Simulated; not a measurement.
## Ge chain started as a strip of triangles: period, moment and channels by functional

Aim: how far do the period, the moment and the conductance of the Ge chain started as a strip of triangles depend on the functional, the datasets and spin-orbit coupling, and at what cost?

Program: an electronic-structure code. Level of theory: DFT PBE, plane waves, PAW; relaxation of a chain's period, in the first sound run; inputs show where later runs differ. Results are calculated unless marked as measured.

## (1) The structure

The cell holds 2 atoms: 2 Ge. Its edges and angles: a = 9.000 Å, b = 7.500 Å, c = 2.348 Å, α = 90.0°, β = 90.0°, γ = 90.0°. Vacuum lies along a and b. The structure's axis is c.

## (2) Relaxing the period, level PBE, cutoff 420 eV

Band widths follow the bond lengths, so the chain is relaxed first. The atoms and the third cell vector are free; the box across stays fixed as vacuum. Moments are seeded so that a magnetic state can form if it lies lower. A Fermi-Dirac smearing is set since the result may be a metal. The pressure printed is a third of the stress's trace over the whole box, vacuum included; only the stress along the axis is relaxed.

Contents of input.yaml:

```yaml
crystal:
  lattice:
    - [9.0, 0.0, 0.0]
    - [0.0, 7.5, 0.0]
    - [0.0, 0.0, 2.3484]
  atoms:
    - { symbol: Ge, position: [0.388533333, 0.5, 0.0], spin: 0.3 }
    - { symbol: Ge, position: [0.611466667, 0.5, 0.5], spin: 0.3 }
magnetization:
  spin_polarized: true
kpoints:
  mp_grid: { grid: [1, 1, 35] }
scf:
  occupations: { method: fermi_dirac, width: 0.05 }
hamiltonian:
  xc: pbe
relax:
  cell: { fix: [a, b, alpha, beta, gamma] }
  max_steps: 60
```

Launch:

```console
$ dft run input.yaml --threads 4 --pin off --max-ram 8192MiB --backend cpu --events-out ev --progress --plain --runs-dir out
```

Numbers of over 12 decimals in the logs are rounded to 6 here.

Log:

```text
Engine: dft, aarch64-unknown-linux-gnu
Pseudopotentials: kind: paw
Pseudopotential: Ge, paw, valence charge 14, recommended cutoff 420 eV (normal), Ge.paw
Functional definition: PBE
  parameter kappa = 0.804
  parameter beta = 0.066725
  exchange = pbe_x(kappa = kappa, mu = beta*pi^2/3)
  correlation = pbe_c(beta = beta)
Crystal: 2 atoms, lattice volume = 158.517 Å³
Basis set: ecut = 420 eV, 3069 PW (Γ), exchange–correlation on 128×108×32 points (8 copies of the dense FFT grid, shifted against one another)
Bands: 19, of which v1, the nominal top of the filled ones, is band 14 counted from 1 (13 counted from 0)
Symmetry: 8 space group operations
Space group: Pmma (ITA 51), of the structure as read, at distance tolerance 5.4e-5 Å
Magnetic group: BNS 51.289 (UNI 387), of the structure as read, at distance tolerance 5.4e-5 Å
k-points: 18 of 35
Non-local potential: Ge, projectors of the file, l = 0: 2, l = 1: 2, l = 2: 3, l = 3: 1
PAW form: soft (Blöchl's): semilocal exchange-correlation on the pseudo side does not see the compensation charge
PAW one-centre angular grid: Ge, 590 points (default); XC on 64 Gauss nodes
Initial density: superposition of atomic densities (neutral atoms: chi_scale 0, normalization atom)
Starting moments: Σ|m| = 0.6 μB on 2 of 2 sites
Initial wavefunctions: pseudopotential atomic-orbital guess
Functional: x = pbe(κ = 0.804, μ = 0.219515), c = pbe(β = 0.066725)
SCF iter   1: F=—  HF=-8587.492146 eV  |F-HF|=—  |Δ(HF+E_count)|=         —  Δρ=1.78e-2 (↑1.75e-2 ↓1.78e-2)  dr2=1.19e0  dr2_m=3.49e-1  M=0.072 μB ∫|m|=0.072 μB  β_m=0.30  ethr=3.10e-3  ⟨swp⟩=7.0  Hψ=3466  notcnv=0
preconditioner: auto → LDOS  [metal: Δε(μ)=0.076 eV  Ē_g=8.780 eV  σ=0.050 eV  W_gap=0.34  n_scr=20 (ndim 8)  ℏωp=7.8 eV  f_vac=0.616  D(μ)=1.33/eV (n_scr^D=8)]
spin=Collinear: LDOS preconditioning applied to the charge; magnetization (m = ρ↑ − ρ↓) channel mixes plain (no charge-response kernel on spin).
SCF iter   2: F=—  HF=-8587.277630 eV  |F-HF|=—  |Δ(HF+E_count)|=   2.15e-1  Δρ=1.25e-2 (↑1.20e-2 ↓1.25e-2)  dr2=4.78e-1  dr2_m=1.73e-1  M=0.073 μB ∫|m|=0.073 μB  β_m=0.30  ethr=3.10e-3  ⟨swp⟩=2.1  Hψ=1136  notcnv=0  defer=6
SCF iter   3: F=—  HF=-8587.130471 eV  |F-HF|=—  |Δ(HF+E_count)|=   1.47e-1  Δρ=8.33e-3 (↑7.70e-3 ↓8.33e-3)  dr2=3.94e-2  dr2_m=8.65e-2  M=0.072 μB ∫|m|=0.072 μB  β_m=0.30  ethr=1.71e-3  ⟨swp⟩=2.9  Hψ=1077  notcnv=0  defer=6
SCF iter   4: F=—  HF=-8587.136463 eV  |F-HF|=—  |Δ(HF+E_count)|=   5.99e-3  Δρ=5.79e-3 (↑5.37e-3 ↓5.79e-3)  dr2=6.35e-3  dr2_m=4.30e-2  M=0.064 μB ∫|m|=0.064 μB  β_m=0.30  ethr=1.41e-4  ⟨swp⟩=2.6  Hψ=1091  notcnv=0  defer=6
SCF iter   5: F=—  HF=-8587.145411 eV  |F-HF|=—  |Δ(HF+E_count)|=   8.95e-3  Δρ=3.89e-3 (↑3.82e-3 ↓3.89e-3)  dr2=1.50e-3  dr2_m=2.14e-2  M=0.060 μB ∫|m|=0.060 μB  β_m=0.30  ethr=2.27e-5  ⟨swp⟩=2.4  Hψ=1012  notcnv=0  defer=6
SCF iter   6: F=—  HF=-8587.146201 eV  |F-HF|=—  |Δ(HF+E_count)|=   7.90e-4  Δρ=2.75e-3 (↑2.75e-3 ↓2.69e-3)  dr2=1.76e-4  dr2_m=1.07e-2  M=0.055 μB ∫|m|=0.055 μB  β_m=0.30  ethr=5.37e-6  ⟨swp⟩=2.0  Hψ=920  notcnv=0  defer=6
SCF iter   7: F=—  HF=-8587.147098 eV  |F-HF|=—  |Δ(HF+E_count)|=   8.97e-4  Δρ=1.93e-3 (↑1.93e-3 ↓1.90e-3)  dr2=7.14e-5  dr2_m=5.31e-3  M=0.052 μB ∫|m|=0.052 μB  β_m=0.30  ethr=6.28e-7  ⟨swp⟩=2.4  Hψ=1324  notcnv=0  defer=6
Mixer restart at iter 7: flushing history
spin-set hold released at iteration 7 (site moments contracting): the magnetisation degrees of freedom join the quasi-Newton model from the next iteration; the mixer history was flushed
SCF iter   8: F=—  HF=-8587.147370 eV  |F-HF|=—  |Δ(HF+E_count)|=   2.71e-4  Δρ=1.36e-3 (↑1.36e-3 ↓1.34e-3)  dr2=2.16e-5  dr2_m=2.65e-3  M=0.049 μB ∫|m|=0.049 μB  β_m=0.65  ethr=2.55e-7  ⟨swp⟩=2.1  Hψ=780  notcnv=0  defer=6
SCF iter   9: F=—  HF=-8587.147694 eV  |F-HF|=—  |Δ(HF+E_count)|=   3.24e-4  Δρ=5.74e-5 (↑4.22e-5 ↓5.74e-5)  dr2=5.11e-6  dr2_m=3.04e-6  M=0.039 μB ∫|m|=0.039 μB  β_m=0.62  ethr=7.71e-8  ⟨swp⟩=2.0  Hψ=1259  notcnv=0  defer=6
SCF iter  10: F=—  HF=-8587.147691 eV  |F-HF|=—  |Δ(HF+E_count)|=   3.11e-6  Δρ=4.14e-5 (↑3.70e-5 ↓4.14e-5)  dr2=3.46e-7  dr2_m=2.17e-6  M=0.036 μB ∫|m|=0.037 μB  β_m=0.81  ethr=1.83e-8  ⟨swp⟩=2.9  Hψ=1221  notcnv=0  defer=6
SCF iter  11: F=—  HF=-8587.147701 eV  |F-HF|=—  |Δ(HF+E_count)|=   1.03e-5  Δρ=3.42e-5 (↑2.96e-5 ↓3.42e-5)  dr2=2.89e-7  dr2_m=1.45e-6  M=0.032 μB ∫|m|=0.033 μB  β_m=0.91  ethr=3.57e-10  ⟨swp⟩=5.3  Hψ=2441  notcnv=0
SCF iter  12: F=—  HF=-8587.147719 eV  |F-HF|=—  |Δ(HF+E_count)|=   1.84e-5  Δρ=2.21e-5 (↑2.21e-5 ↓2.01e-5)  dr2=3.09e-8  dr2_m=6.35e-7  M=0.023 μB ∫|m|=0.023 μB  β_m=0.95  ethr=3.57e-10  ⟨swp⟩=3.0  Hψ=2892  notcnv=0
SCF iter  13: F=—  HF=-8587.147732 eV  |F-HF|=—  |Δ(HF+E_count)|=   1.30e-5  Δρ=1.35e-5 (↑1.35e-5 ↓1.25e-5)  dr2=1.76e-7  dr2_m=1.95e-7  M=0.013 μB ∫|m|=0.013 μB  β_m=0.85  ethr=1.10e-10  ⟨swp⟩=6.0  Hψ=2657  notcnv=0
SCF iter  14: F=—  HF=-8587.147738 eV  |F-HF|=—  |Δ(HF+E_count)|=   5.57e-6  Δρ=3.92e-6 (↑3.92e-6 ↓1.81e-6)  dr2=3.06e-8  dr2_m=8.00e-9  M=0.002 μB ∫|m|=0.002 μB  β_m=0.93  ethr=1.10e-10  ⟨swp⟩=1.9  Hψ=3034  notcnv=0
SCF iter  15: F=—  HF=-8587.147738 eV  |F-HF|=—  |Δ(HF+E_count)|=   2.34e-7  Δρ=3.60e-7 (↑3.30e-7 ↓3.60e-7)  dr2=1.03e-9  dr2_m=6.32e-11  M=-0.000 μB ∫|m|=0.000 μB  β_m=0.96  ethr=1.09e-10  ⟨swp⟩=5.0  Hψ=2259  notcnv=0
SCF iter  16: F=-8587.147738 eV  HF=-8587.147738 eV  |F-HF|=4.55e-11  |Δ(HF+E_count)|=   1.97e-9  Δρ=1.54e-7 (↑8.52e-8 ↓1.54e-7)  dr2=5.47e-11  dr2_m=1.01e-11  M=-0.000 μB ∫|m|=0.000 μB  ethr=3.68e-12  ⟨swp⟩=3.0  Hψ=1485  notcnv=0
WARN: the starting moments were not kept: the SCF closed with an absolute magnetisation of 8.6e-5 μB, where they sum to 0.6 μB in size (2 sites). That is at most 0.1 of that sum. Measured as dr2_m measures the in/out step, that magnetisation stands 6.0e-10 eV from none, at or under the dr2_threshold of 1.0e-7 eV: it is no larger than a step whose dr2_m would equal this threshold. The system may hold no moment; this S [...]
SCF 1 converged in 16 iterations: F = -8587.147738 eV  dr2 = 5.47e-11
  greatest PAW one-centre occupation: 0.998 electrons in one spin orbital (limit 2), on the Ge atom at site 1 (counted from 0), in its partial waves of l = 2
relax step   1: F+E_penalty+E_count = -8587.14773802 eV  Δ(F+E_penalty+E_count) = +0.000e0 eV  max|allowed force component| = 3.791e0 eV/Å  Δτ_max = 0.0000 Å  P = +6.394 GPa  Ω = 158.517 Å³  fix = [a, b, alpha, beta, gamma]  reactions: a +7.467, b +0.199 GPa  (16 SCF iters, dr2 threshold 1.00e-7 eV, accepted)
Crystal: 2 atoms, lattice volume = 166.249 Å³
[...]
relax step   6: F+E_penalty+E_count = -8588.21025647 eV  Δ(F+E_penalty+E_count) = -2.756e-4 eV  max|allowed force component| = 6.247e-3 eV/Å  Δτ_max = 0.0002 Å  P = -0.020 GPa  Ω = 180.441 Å³  energy of the carried Pulay correction = -1.228e-3 eV  fix = [a, b, alpha, beta, gamma]  reactions: a -0.338, b +0.180 GPa  (7 SCF iters, accepted)
[...]
relax step   7: F+E_penalty+E_count = -8588.21032363 eV  Δ(F+E_penalty+E_count) = -6.716e-5 eV  max|allowed force component| = 4.172e-4 eV/Å  Δτ_max = 0.0000 Å  P = -0.057 GPa  Ω = 180.710 Å³  energy of the carried Pulay correction = -1.242e-3 eV  fix = [a, b, alpha, beta, gamma]  reactions: a -0.351, b +0.179 GPa  (5 SCF iters, dr2 threshold 2.34e-8 eV, accepted)
[...]
relax step   8: F+E_penalty+E_count = -8588.21858531 eV  Δ(F+E_penalty+E_count) = -8.262e-3 eV  max|allowed force component| = 1.392e-4 eV/Å  Δτ_max = 0.0000 Å  P = +0.031 GPa  Ω = 180.710 Å³  fix = [a, b, alpha, beta, gamma]  reactions: a -0.326, b +0.203 GPa  stress off target by 2.17e-1 GPa on what of the cell is left free  SCF on the basis re-selected at this cell (its energy is not comparable with the rows above)  (10 SCF iters)
[...]
relax step   9: F+E_penalty+E_count = -8588.21901632 eV  Δ(F+E_penalty+E_count) = -4.310e-4 eV  max|allowed force component| = 1.700e-3 eV/Å  Δτ_max = 0.0009 Å  P = -0.033 GPa  Ω = 181.327 Å³  energy of the carried Pulay correction = -2.337e-5 eV  fix = [a, b, alpha, beta, gamma]  reactions: a -0.322, b +0.203 GPa  (6 SCF iters, dr2 threshold 1.17e-7 eV, accepted)
iter 1 solved again at ethr=1.92e-7 eV; its pass at ethr=3.10e-3 eV (dr2=5.38e-5 eV) is discarded
SCF iter   1: F=—  HF=-8588.216483 eV  |F-HF|=—  |Δ(HF+E_count)|=         —  Δρ=5.94e-5 (↑5.94e-5 ↓5.94e-5)  dr2=3.81e-6  dr2_m=1.10e-11  M=-0.000 μB ∫|m|=0.000 μB  β_m=0.30  ethr=1.92e-7  ⟨swp⟩=3.1  Hψ=4992  notcnv=0
preconditioner: auto → Resta (q_TF=auto, 1.998 Å⁻¹)  ε∞=1.9  [insulator: Δε(μ)=0.188 eV  Ē_g=8.093 eV  σ=0.050 eV  W_gap=0.73  n_scr=20 (ndim 8)  ℏωp=7.8 eV  f_vac=0.628  D(μ)=0.84/eV (n_scr^D=4)  ε∞_Penn≈1.9  vacuum switching on, ρ_ref=4.7e-3 e/Å³]
spin=Collinear: Resta preconditioning applied to the charge; magnetization (m = ρ↑ − ρ↓) channel mixes plain (no charge-response kernel on spin).
SCF iter   2: F=—  HF=-8588.217383 eV  |F-HF|=—  |Δ(HF+E_count)|=   9.00e-4  Δρ=4.14e-5 (↑4.14e-5 ↓4.14e-5)  dr2=4.73e-7  dr2_m=6.52e-12  M=-0.000 μB ∫|m|=0.000 μB  β_m=0.37  ethr=1.36e-8  ⟨swp⟩=2.7  Hψ=948  notcnv=0
SCF iter   3: F=—  HF=-8588.218306 eV  |F-HF|=—  |Δ(HF+E_count)|=   9.23e-4  Δρ=2.22e-5 (↑2.22e-5 ↓2.22e-5)  dr2=2.82e-7  dr2_m=2.95e-12  M=-0.000 μB ∫|m|=0.000 μB  β_m=0.67  ethr=1.69e-9  ⟨swp⟩=3.6  Hψ=1038  notcnv=0
SCF iter   4: F=—  HF=-8588.218874 eV  |F-HF|=—  |Δ(HF+E_count)|=   5.68e-4  Δρ=7.87e-6 (↑7.87e-6 ↓7.87e-6)  dr2=2.03e-7  dr2_m=8.67e-13  M=-0.000 μB ∫|m|=0.000 μB  β_m=0.69  ethr=1.01e-9  ⟨swp⟩=4.3  Hψ=1476  notcnv=0
SCF iter   5: F=—  HF=-8588.218979 eV  |F-HF|=—  |Δ(HF+E_count)|=   1.04e-4  Δρ=2.16e-6 (↑2.16e-6 ↓2.16e-6)  dr2=4.22e-8  dr2_m=2.15e-13  M=-0.000 μB ∫|m|=0.000 μB  β_m=0.75  ethr=7.25e-10  ⟨swp⟩=3.7  Hψ=1292  notcnv=0
SCF iter   6: F=—  HF=-8588.218984 eV  |F-HF|=—  |Δ(HF+E_count)|=   5.31e-6  Δρ=5.83e-7 (↑5.83e-7 ↓5.80e-7)  dr2=8.90e-9  dr2_m=4.67e-14  M=-0.000 μB ∫|m|=0.000 μB  β_m=0.85  ethr=1.51e-10  ⟨swp⟩=2.8  Hψ=934  notcnv=0
SCF iter   7: F=—  HF=-8588.218986 eV  |F-HF|=—  |Δ(HF+E_count)|=   1.51e-6  Δρ=1.48e-7 (↑1.48e-7 ↓1.48e-7)  dr2=1.03e-9  dr2_m=4.80e-15  M=-0.000 μB ∫|m|=0.000 μB  β_m=0.80  ethr=3.18e-11  ⟨swp⟩=2.7  Hψ=860  notcnv=0
SCF iter   8: F=—  HF=-8588.219037 eV  |F-HF|=—  |Δ(HF+E_count)|=   5.18e-5  Δρ=2.29e-7 (↑2.29e-7 ↓2.29e-7)  dr2=4.75e-10  dr2_m=1.44e-15  M=-0.000 μB ∫|m|=0.000 μB  β_m=0.90  ethr=3.68e-12  ⟨swp⟩=3.9  Hψ=1455  notcnv=0
SCF iter   9: F=—  HF=-8588.219037 eV  |F-HF|=—  |Δ(HF+E_count)|=   1.50e-8  Δρ=1.37e-7 (↑1.37e-7 ↓1.37e-7)  dr2=2.32e-10  dr2_m=1.08e-15  M=-0.000 μB ∫|m|=0.000 μB  β_m=0.95  ethr=1.70e-12  ⟨swp⟩=2.0  Hψ=794  notcnv=0
SCF iter  10: F=-8588.219037 eV  HF=-8588.219037 eV  |F-HF|=3.13e-10  |Δ(HF+E_count)|=   7.57e-9  Δρ=3.46e-8 (↑3.46e-8 ↓3.44e-8)  dr2=1.85e-11  dr2_m=2.50e-17  M=-0.000 μB ∫|m|=0.000 μB  ethr=1.00e-12  ⟨swp⟩=4.0  Hψ=2834  notcnv=0
the starting moments were not kept: the SCF closed with an absolute magnetisation of 1.1e-8 μB, where they sum to 0.6 μB in size (2 sites). That is at most 0.1 of that sum. Measured as dr2_m measures the in/out step, that magnetisation stands 1.5e-17 eV from none, at or under the dr2_threshold of 2.0e-11 eV: it is no larger than a step whose dr2_m would equal this threshold.
SCF 10 converged in 10 iterations: F = -8588.219037 eV  dr2 = 1.85e-11
relax step  10: F+E_penalty+E_count = -8588.21903732 eV  Δ(F+E_penalty+E_count) = -2.100e-5 eV  max|allowed force component| = 1.699e-3 eV/Å  Δτ_max = 0.0000 Å  P = -0.033 GPa  Ω = 181.327 Å³  fix = [a, b, alpha, beta, gamma]  reactions: a -0.322, b +0.203 GPa  stress off target by 1.96e-2 GPa on what of the cell is left free  SCF on the basis re-selected at this cell (its energy is not comparable with the rows above)  (10 SCF iters)
basis re-selected at this cell: Δ(F+E_penalty+E_count) = -2.100e-5 eV, ΔP = -0.000 GPa vs the last step (what re-selecting the basis moved, of the pressure what is left beyond the Pulay correction that the steps carried, after the strain that the cell walked since its last selection, with what the two solves' SCF thresholds leave and, on support functions, any second-order correction that the steps lacked; it is no m [...]
SCF converged after 10 iterations
Magnetization: -0.0000 μB (14.0000 up, 14.0000 down)
Absolute magnetization: 0.0000 μB (∫|ρ↑−ρ↓|, with the PAW one-centre terms)
Spin contamination: 0.0000 ħ² per cell (⟨S²⟩ above its minimum at these occupations)
Per-site moments (μB) at R_I (Å): [(-2.0370797247608117e-9, 1.076748), (-2.0370796847898923e-9, 1.076748)]
Free energy (F): -8588.219037 eV
Harris-Foulkes:  -8588.219037 eV  (|F-HF|=3.13e-10)
Internal energy: -8588.211069 eV  (E = F + TS)
E sigma→0 (E₀):  -8588.215053 eV
Entropy (-TS):   -0.007968 eV (-3.984 meV/atom)
Fermi energy:    -1.191854 eV
--- Per-component energies (eV) ---
  E_band       = -559.221526
  E_kinetic    = 218.291458
  E_local      = -9160.912732  (includes V_loc(G=0)·N_el)
  E_nonlocal   = 829.957940
  E_hartree    = 4145.485438
  E_xc         = -148.936583
  E_vxc        = -125.753135  (∫ρ·V_xc dr)
  E_paw        = -4032.021989  (= ΣΔE_a)
  E_vpaw       = -611.776168  (= ΣTr[D̂ρ^β])
  E_aug_tail   = 0.000607  (compensation charges beyond the density's cutoff)
  E_ewald      = -440.075208
  E_smearing   = -0.007968  (= −TS)
  E_closure    = -0.000000  (closes the sum)
  Σ components = -8588.219037   (vs F -8588.219037, Δ=0.00e0)
--- Forces (eV/Å), atoms counted from 1 ---
  atom   1  Ge    -0.00169861     0.00000000     0.00000000
  atom   2  Ge     0.00169861    -0.00000000    -0.00000000
  max |Σ_I F_I| component: 2.17e-19 eV/Å
--- Stress (GPa, compression-positive) ---
       -0.321906       0.000000       0.000000
        0.000000       0.203157       0.000000
        0.000000       0.000000       0.019589
  P = ⅓ Tr σ = -0.0331 GPa (-0.331 kbar)
--- Relaxed structure (8 steps of the walk, 7 accepted, 2 SCFs on fresh bases) ---
  F+E_penalty+E_count = -8588.21903732 eV   max|allowed force component| = 1.699e-3 eV/Å   (the final SCF, on the basis selected at the relaxed cell)
  cell:  # Å, volume = 181.3274 Å³
    - [9.0, 0, 0]
    - [0, 7.5, 0]
    - [0, 0, 2.686331]
  atoms:
    - { symbol: Ge, position: [0.375655, 0.5, 0] }
    - { symbol: Ge, position: [0.624345, 0.5, 0.5] }
```

Wall time 21 s (4 threads of Arm Neoverse V1, shared host); peak memory 0.52 GiB.

Relaxation path:

```csv
step,energy less that of the first step (eV),largest force component (eV/Å),pressure (GPa),volume (Å³)
1,0.0000,3.7908,6.39,158.52
2,-0.7962,1.0815,2.50,166.25
3,-1.0073,0.3707,0.97,173.47
4,-1.0622,0.0157,0.02,180.14
5,-1.0620,0.0884,0.01,180.75
6,-1.0625,0.0062,-0.02,180.44
7,-1.0626,0.0004,-0.06,180.71
8*,-1.0708,0.0001,0.03,180.71
9,-1.0713,0.0017,-0.03,181.33
10*,-1.0713,0.0017,-0.03,181.33
```

Relaxation steps marked * repeat the geometry before them on a plane-wave basis chosen anew for their cell, so energy and pressure can jump there. Relaxation step 5 was tried and not accepted.

The run keeps the 8 symmetry operations that it works with, so distortions that break them were not tested.

```csv
cell as run,before,after,change
c (Å),2.348,2.686,+14.4 %
```

The atoms that moved most (Å, along periodic axes as changes of fractional coordinates times the final cell, across vacuum about the mean position):

```csv
atom,dx,dy,dz,length
Ge1,-0.116,0.000,0.000,0.116
Ge2,0.116,0.000,0.000,0.116
```

Final coordinates:

```cif
data_structure
_symmetry_space_group_name_H-M 'P 1'
_symmetry_Int_Tables_number 1
_cell_length_a 9.0000
_cell_length_b 7.5000
_cell_length_c 2.6863
_cell_angle_alpha 90.000
_cell_angle_beta 90.000
_cell_angle_gamma 90.000
_cell_volume 181.33
loop_
_atom_site_label
_atom_site_type_symbol
_atom_site_fract_x
_atom_site_fract_y
_atom_site_fract_z
_atom_site_occupancy
Ge1 Ge 0.37566 0.50000 0.00000 1
Ge2 Ge 0.62434 0.50000 0.50000 1
```

This step gave:

- energy at zero smearing: -8588.2151 eV
- cell length along the wire: 2.686 Å

The cell's length comes to 2.686 Å with no moment. That is +14 % against the start, more than a small adjustment.

The cell grew by 14.4 % in its periodic edges. From the first step to the last the energy fell by 1.071 eV, across changes of basis, and the largest move was 0.12 Å (Ge1 and 1 other atom alike).

(Continued in part 2 of 4.)

[Logs are printed without paths, hosts, clocks, repeated set-up lines and the standing remarks that a program may print on its own settings, such as how far it seeks lower states.]

[Hosts, paths, dates, database ids (printed as entryN), source tags and the programs' standing remarks are cut or masked in the printed files.]
